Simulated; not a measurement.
# What HfTe2 (model cell, started as fluorite) distorts into

Aim: this structure of HfTe2 (model cell, started as fluorite) is to be tested for unstable modes, and one is followed downhill.

Method: DFT PBEsol, scalar-relativistic, plane waves, PAW; PAW set soft_1.

Report form: the programs' logs are mostly left out.

The structure was built from a prototype and need not be the compound's stable phase.

**1. Set-up**

Symmetry: Fm-3m, No. 225, cubic system. The conventional cell has a = 6.988 Å, b = 6.988 Å, c = 6.988 Å, α = 90.00°, β = 90.00°, γ = 90.00°. Hf has 8 Te at 3.03 Å nearest. Nearest to Te lie 4 Hf at 3.03 Å. Farther neighbours and most contacts between anions are not listed.

**2. Response at finite wavevector**

The cell comes from relaxations at this level that are not shown. Stability and thermal properties need the whole zone. Linear response on a 4×4×4 q mesh gives force constants as far as a supercell of that size would.

input.yaml

```yaml
crystal:
  lattice:
    - [0.0, 3.4941924676, 3.4941924676]
    - [3.4941924676, 0.0, 3.4941924676]
    - [3.4941924676, 3.4941924676, 0.0]
  atoms:
    - { symbol: Hf, position: [0.0, 0.0, 0.0] }
    - { symbol: Te, position: [0.25, 0.25, 0.25] }
    - { symbol: Te, position: [0.75, 0.75, 0.75] }
kpoints:
  mp_grid: { grid: [12, 12, 12] }
hamiltonian:
  xc: pbesol
  pseudopotentials: { kind: paw, paw: { folder: soft_1 }, xc_functional: pbe }
scf:
  occupations: { method: methfessel_paxton, width: 0.2 }
output:
  eigenvalues: true
phonons:
  method: dfpt
  qmesh: [4, 4, 4]
  temperatures: { t_max: 1000, t_step: 50 }
  qpath:
    path:
      - [[0.0, 0.0, 0.0], [0.5, 0.0, 0.5], [0.625, 0.25, 0.625]]
      - [[0.375, 0.375, 0.75], [0.0, 0.0, 0.0], [0.5, 0.5, 0.5], [0.5, 0.25, 0.75], [0.5, 0.0, 0.5]]
    npoints: 10
```

Launch:

```sh
$ dft run input.yaml --threads 4 --pin off --max-ram 10240MiB --backend cpu --events-out ev --progress --plain --runs-dir out
```

Elapsed: 49 min, on 4 threads of Arm Neoverse V1, shared host; peak memory 7.5 GiB.

This step gave:

| Quantity | Value |
| --- | --- |
| volume per atom | 28.44 Å³ |
| gap on the k-mesh | 0 eV |
| sum-rule residual before enforcement | 8.51e-5 eV/Å² |
| lowest frequency on the path | -107.5 cm⁻¹ |
| point group | m-3m |
| highest frequency on the path or at a solved wavevector | 144.5 cm⁻¹ |
| highest optical mode at the zone centre (no LO-TO term) | 121.3 cm⁻¹ |
| lowest optical zone-centre mode | 101.3 cm⁻¹ |
| lowest mode on the q mesh (acoustic modes at Γ apart) | -107.5 cm⁻¹ |

Frequencies (cm⁻¹) solved at each irreducible wavevector; negative means imaginary. Frequencies by wavevector, by row:

| q in reciprocal lattice units | star | mode 1 | mode 2 | mode 3 | mode 4 | mode 5 | mode 6 | mode 7 | mode 8 | mode 9 |
| --- | --- | --- | --- | --- | --- | --- | --- | --- | --- | --- |
| 0 0 0 | 1 | 0 | 0 | 0 | 101.3 | 101.3 | 101.3 | 121.3 | 121.3 | 121.3 |
| 0 0 0.25 | 8 | 30.8 | 30.8 | 57 | 95 | 102.3 | 102.3 | 112.6 | 117.5 | 117.5 |
| 0 0 -0.5 | 4 | 38.9 | 38.9 | 83.4 | 98 | 104.7 | 104.7 | 105.5 | 109.9 | 109.9 |
| 0 0.25 0.25 | 6 | 13.5 | 13.5 | 78.8 | 81.2 | 86.7 | 86.7 | 121.5 | 125.2 | 125.2 |
| 0 0.25 -0.5 | 24 | 11.3 | 31.4 | 47.8 | 71.8 | 85 | 94.1 | 120 | 121.3 | 132.6 |
| 0 0.25 -0.25 | 12 | 25.1 | 45.9 | 69.7 | 80.7 | 96.2 | 100.3 | 109.3 | 111.3 | 128.1 |
| 0 -0.5 -0.5 | 3 | -107.5 | 18.9 | 18.9 | 75.2 | 75.2 | 101 | 126.2 | 126.2 | 144.5 |
| 0.25 -0.5 -0.25 | 6 | -25.9 | 28.9 | 47.9 | 65 | 65 | 107.5 | 107.5 | 133.2 | 134.4 |

Interpolated from a 4×4×4 q mesh. Phonon branches along the path, in cm⁻¹:

| point | branch 1 | branch 2 | branch 3 | branch 4 | branch 5 | branch 6 | branch 7 | branch 8 | branch 9 |
| --- | --- | --- | --- | --- | --- | --- | --- | --- | --- |
| Γ | 0 | 0 | 0 | 101 | 101 | 101 | 121 | 121 | 121 |
| halfway | 14 | 14 | 79 | 81 | 87 | 87 | 122 | 125 | 125 |
| X | -108 | 19 | 19 | 75 | 75 | 101 | 126 | 126 | 144 |
| halfway | -95 | 25 | 29 | 72 | 77 | 100 | 124 | 125 | 143 |
| U | -61 | 35 | 46 | 65 | 82 | 98 | 120 | 122 | 139 |
| jump to K | -61 | 35 | 46 | 65 | 82 | 98 | 120 | 122 | 139 |
| halfway | 14 | 43 | 66 | 90 | 103 | 104 | 107 | 110 | 125 |
| Γ | 0 | 0 | 0 | 101 | 101 | 101 | 121 | 121 | 121 |
| halfway | 31 | 31 | 57 | 95 | 102 | 102 | 113 | 118 | 118 |
| L | 39 | 39 | 83 | 98 | 105 | 105 | 105 | 110 | 110 |
| halfway | 37 | 40 | 65 | 73 | 83 | 104 | 106 | 125 | 127 |
| W | -26 | 29 | 48 | 65 | 65 | 108 | 108 | 133 | 134 |
| halfway | -84 | 25 | 39 | 69 | 76 | 100 | 120 | 127 | 142 |
| X | -108 | 19 | 19 | 75 | 75 | 101 | 126 | 126 | 144 |

Symmetry leaves 8 wavevectors to solve. The lowest mode among them, the acoustic zeros apart, lies at q = (0, -0.5, -0.5) and is imaginary, 107.5i cm⁻¹, so the energy falls along it.

**3. The mode frozen in, largest atomic shift 0 Å**

The mode followed lies at q = (0.25, -0.5, -0.25) with frequency 25.8i cm⁻¹, one of the unstable modes though not the softest. At small amplitude the distorted cell has space group no. 142 by a symmetry search on the positions. The undistorted cell that holds it gives the zero of energy on the same k mesh.

System of this step: HfTe2 (model cell, started as fluorite). It takes space group Fm-3m (No. 225, cubic). The conventional cell has a = 6.988 Å, b = 6.988 Å, c = 6.988 Å, α = 90.00°, β = 90.00°, γ = 90.00°. Nearest to Hf lie 8 Te at 3.03 Å. Nearest to Te lie 4 Hf at 3.03 Å. Farther neighbours and most contacts between anions are not listed.

input.yaml

```yaml
crystal:
  lattice:
    - [0.0, 0.0, -6.9883849353]
    - [6.9883849353, 0.0, 0.0]
    - [3.4941924676, -6.9883849353, -3.4941924676]
  atoms:
    - { symbol: Hf, position: [0.5, 0.5, 0.0] }
    - { symbol: Hf, position: [0.0, 0.0, 0.0] }
    - { symbol: Hf, position: [0.25, 0.75, 0.5] }
    - { symbol: Hf, position: [0.75, 0.25, 0.5] }
    - { symbol: Te, position: [0.625, 0.625, 0.25] }
    - { symbol: Te, position: [0.125, 0.125, 0.25] }
    - { symbol: Te, position: [0.375, 0.875, 0.75] }
    - { symbol: Te, position: [0.875, 0.375, 0.75] }
    - { symbol: Te, position: [0.375, 0.375, 0.75] }
    - { symbol: Te, position: [0.875, 0.875, 0.75] }
    - { symbol: Te, position: [0.125, 0.625, 0.25] }
    - { symbol: Te, position: [0.625, 0.125, 0.25] }
kpoints:
  mp_grid: { grid: [6, 6, 6] }
hamiltonian:
  xc: pbesol
  pseudopotentials: { kind: paw, paw: { folder: soft_1 }, xc_functional: pbe }
scf:
  occupations: { method: methfessel_paxton, width: 0.2 }
output:
  forces: true
  stress: true
  eigenvalues: true
```

Wall time 27 s (4 threads); peak memory 1.8 GiB; 1.8 min of CPU time.

This step gave:

```yaml
pressure: -0.07012 GPa
energy_from_the_undistorted_cell: 0 meV/atom
```

The run ends at a pressure of -0.07 GPa.

**4. The mode frozen in, largest atomic shift 0.14 Å**

The atoms are moved along the unstable eigenvector, the largest shift by 0.14 Å, with the cell fixed.

input.yaml, the sections that differ from step 3:

```yaml
crystal:
  lattice:
    - [0.0, 0.0, -6.9883849353]
    - [6.9883849353, 0.0, 0.0]
    - [3.4941924676, -6.9883849353, -3.4941924676]
  atoms:
    - { symbol: Hf, position: [0.5, 0.5, 0.0] }
    - { symbol: Hf, position: [0.0, 0.0, 0.0] }
    - { symbol: Hf, position: [0.25, 0.75, 0.5] }
    - { symbol: Hf, position: [0.75, 0.25, 0.5] }
    - { symbol: Te, position: [0.625, 0.6450332411, 0.25] }
    - { symbol: Te, position: [0.125, 0.1049667589, 0.25] }
    - { symbol: Te, position: [0.3549667589, 0.875, 0.75] }
    - { symbol: Te, position: [0.8950332411, 0.375, 0.75] }
    - { symbol: Te, position: [0.3950332411, 0.375, 0.75] }
    - { symbol: Te, position: [0.8549667589, 0.875, 0.75] }
    - { symbol: Te, position: [0.125, 0.6049667589, 0.25] }
    - { symbol: Te, position: [0.625, 0.1450332411, 0.25] }
# kpoints, hamiltonian, scf, output: as in step 3
```

Run time: 25 s. Hardware: 4 threads; peak memory 1.8 GiB; 100 s of CPU time.

Numbers from this step:

```yaml
pressure: 0.3525 GPa
energy_from_the_undistorted_cell: -3.002 meV/atom
```

The energy, extrapolated to zero smearing, is -3.00 meV/atom against the undistorted cell.

The run ends at a pressure of 0.35 GPa, with forces up to 0.023 eV/Å.

**5. Energy along the mode, all amplitudes (two of the runs are shown above)**

An imaginary frequency means negative curvature, so the energy should fall and then rise again as anharmonic terms take over.

This step gave:

* depth at the lowest point sampled: 3.002 meV/atom
* largest atomic shift at that point: 0.14 Å

Table of energy from the parent by largest atomic shift:

| largest atomic shift (Å) | energy from the parent (meV/atom) |
| --- | --- |
| 0.000 | 0 |
| 0.040 | -0.372 |
| 0.080 | -1.34 |
| 0.140 | -3.00 |
| 0.220 | -0.745 |
| 0.320 | 14.5 |

Displacement at unit largest shift by atom:

| atom | x (Å) | y (Å) | z (Å) | size |
| --- | --- | --- | --- | --- |
| Hf1 | 0.00 | 0.00 | 0.00 | 0.00 |
| Hf2 | 0.00 | 0.00 | 0.00 | 0.00 |
| Hf3 | 0.00 | 0.00 | 0.00 | 0.00 |
| Hf4 | 0.00 | 0.00 | 0.00 | 0.00 |
| Te5 | 1.00 | 0.00 | 0.00 | 1.00 |
| Te6 | -1.00 | 0.00 | 0.00 | 1.00 |
| Te7 | 0.00 | 0.00 | 1.00 | 1.00 |
| Te8 | 0.00 | 0.00 | -1.00 | 1.00 |
| Te9 | 0.00 | 0.00 | -1.00 | 1.00 |
| Te10 | 0.00 | 0.00 | 1.00 | 1.00 |
| Te11 | -1.00 | 0.00 | 0.00 | 1.00 |
| Te12 | 1.00 | 0.00 | 0.00 | 1.00 |

The lowest of the steps tried is at 0.14 Å, 3.00 meV/atom below the parent; the bottom of the well need not coincide with a step.

**6. Relaxation from the frozen mode**

Starting from the lowest point found, all atoms and the cell are let go, so that strain and other modes of the same symmetry can join in.

Changes to input.yaml since step 4:

```diff
@@ -29 +29,6 @@
   eigenvalues: true
+relax:
+  adjacent_minimum: "off"
+  f_tol: 0.002
+  max_steps: 120
+  cell: { stress_tol: 0.03 }
```

The job ended after 2.2 min (4 threads; peak memory 1.8 GiB).

Relaxation path:

| step | energy less that of the first step (eV) | largest force component (eV/Å) | pressure (GPa) | volume (Å³) |
| --- | --- | --- | --- | --- |
| 1 | 0.0000 | 0.0226 | 0.35 | 341.30 |
| 2 | -0.0006 | 0.0236 | -0.40 | 345.08 |
| 3 | -0.0035 | 0.0151 | -0.06 | 343.51 |
| 4 | -0.0042 | 0.0014 | 0.00 | 343.46 |
| 5* | -0.0046 | 0.0014 | 0.00 | 343.46 |

Relaxation steps marked * repeat the geometry before them on a plane-wave basis chosen anew for their cell, so energy and pressure can jump there.

The run keeps the 16 symmetry operations that it works with, so distortions that break them were not tested.

| conventional cell, symmetrised | before | after | change |
| --- | --- | --- | --- |
| a (Å) | 6.988 | 7.002 | +0.2 % |
| b (Å) | 6.988 | 7.002 | +0.2 % |
| c (Å) | 13.977 | 14.011 | +0.2 % |
| volume (Å³/atom) | 28.44 | 28.62 | +0.6 % |

The atoms that moved most (Å, as changes of fractional coordinates times the final cell):

| atom | dx | dy | dz | length |
| --- | --- | --- | --- | --- |
| Te12 | 0.022 | 0.000 | 0.000 | 0.022 |
| Te10 | 0.000 | 0.000 | 0.022 | 0.022 |
| Te8 | 0.000 | 0.000 | -0.022 | 0.022 |
| Te11 | -0.022 | 0.000 | 0.000 | 0.022 |
| Te6 | -0.022 | 0.000 | 0.000 | 0.022 |
| Te7 | 0.000 | 0.000 | 0.022 | 0.022 |
| Te5 | 0.022 | 0.000 | 0.000 | 0.022 |
| Te9 | 0.000 | 0.000 | -0.022 | 0.022 |

The relaxed structure:

```cif
data_structure
_symmetry_space_group_name_H-M 'P 1'
_symmetry_Int_Tables_number 1
_cell_length_a 7.0020
_cell_length_b 7.0020
_cell_length_c 8.5785
_cell_angle_alpha 65.914
_cell_angle_beta 65.914
_cell_angle_gamma 90.000
_cell_volume 343.46
loop_
_atom_site_label
_atom_site_type_symbol
_atom_site_fract_x
_atom_site_fract_y
_atom_site_fract_z
_atom_site_occupancy
Hf1 Hf 0.50000 0.50000 0.00000 1
Hf2 Hf 0.00000 0.00000 0.00000 1
Hf3 Hf 0.25000 0.75000 0.50000 1
Hf4 Hf 0.75000 0.25000 0.50000 1
Te5 Te 0.62500 0.64821 0.25000 1
Te6 Te 0.12500 0.10179 0.25000 1
Te7 Te 0.35179 0.87500 0.75000 1
Te8 Te 0.89821 0.37500 0.75000 1
Te9 Te 0.39821 0.37500 0.75000 1
Te10 Te 0.85179 0.87500 0.75000 1
Te11 Te 0.12500 0.60179 0.25000 1
Te12 Te 0.62500 0.14821 0.25000 1
```

This step gave:

```
pressure        : 8.97e-4 GPa
volume per atom : 28.62 Å³
```

The distorted start has space group I4_1/acd; the relaxation ends in I4_1/acd.

**7. The phases reached**

The phases reached along the modes that were followed are set side by side.

Energies are those of the first relaxation, on the mesh of the frozen mode; space group, volume and gap are those of the last relaxation. Phases, by row:

| mode frozen in | space group | energy from parent (meV/atom) | volume (Å³/atom) | gap on mesh (eV) | lowest zone-centre optical mode (cm⁻¹) | largest shift (Å) |
| --- | --- | --- | --- | --- | --- | --- |
| parent | Fm-3m | 0 | 28.44 | 0 | – | – |
| q = (0, -0.5, -0.5), 108i cm⁻¹ | P4_2/nmc | -52.78 | 28.92 | 0 | -31.4 | 0.311 |
| q = (0.25, -0.5, -0.25), 26i cm⁻¹ | I4_1/acd | -3.35 | 28.62 | 0 | – | 0.163 |

**8. Results**

```json
{
  "unstable mode of the parent": "q = (0.25, -0.5, -0.25), 26i cm⁻¹",
  "depth at the lowest point sampled": "3.00 meV/atom",
  "largest atomic shift at that point": "0.14 Å",
  "space group reached (within 0.01 Å)": "I4_1/acd",
  "energy gained over the parent (first relaxation, on the mesh of the frozen mode)": "3.35 meV/atom",
  "volume per atom, phase reached": "28.6 Å³"
}
```

**Reading.** Along this mode the structure falls into I4_1/acd, 3.35 meV/atom below the parent. At the parent's cell the well is 3.002 meV/atom deep on the steps tried, with its lowest point at a shift of 0.14 Å. Relaxing atoms and cell changes the gain by +0.35 meV/atom against the lowest step (energies at zero smearing). The modes of the phase reached were not computed on this path. Of the 2 patterns followed to their end from this parent, this one ends 49.4 meV/atom above the lowest, P4_2/nmc. Each path keeps the symmetry of its pattern, so a lower phase may lie along a pattern not tried. With no gap, or one that is small against the smearing, the frequencies hang on the k mesh and the smearing, most of all near Kohn anomalies. Spin-orbit coupling is left out, which can matter for the heavy elements here. The PAW files were made for PBE and serve the other functionals too. The starting cell was built on a prototype and not taken from a measurement, so the phase need not exist.

[Logs are printed without paths, hosts, clocks, repeated set-up lines and the standing remarks that a program may print on its own settings, such as how far it seeks lower states.]

[Hosts, paths, dates, database ids (printed as entryN), source tags and the programs' standing remarks are cut or masked in the printed files.]
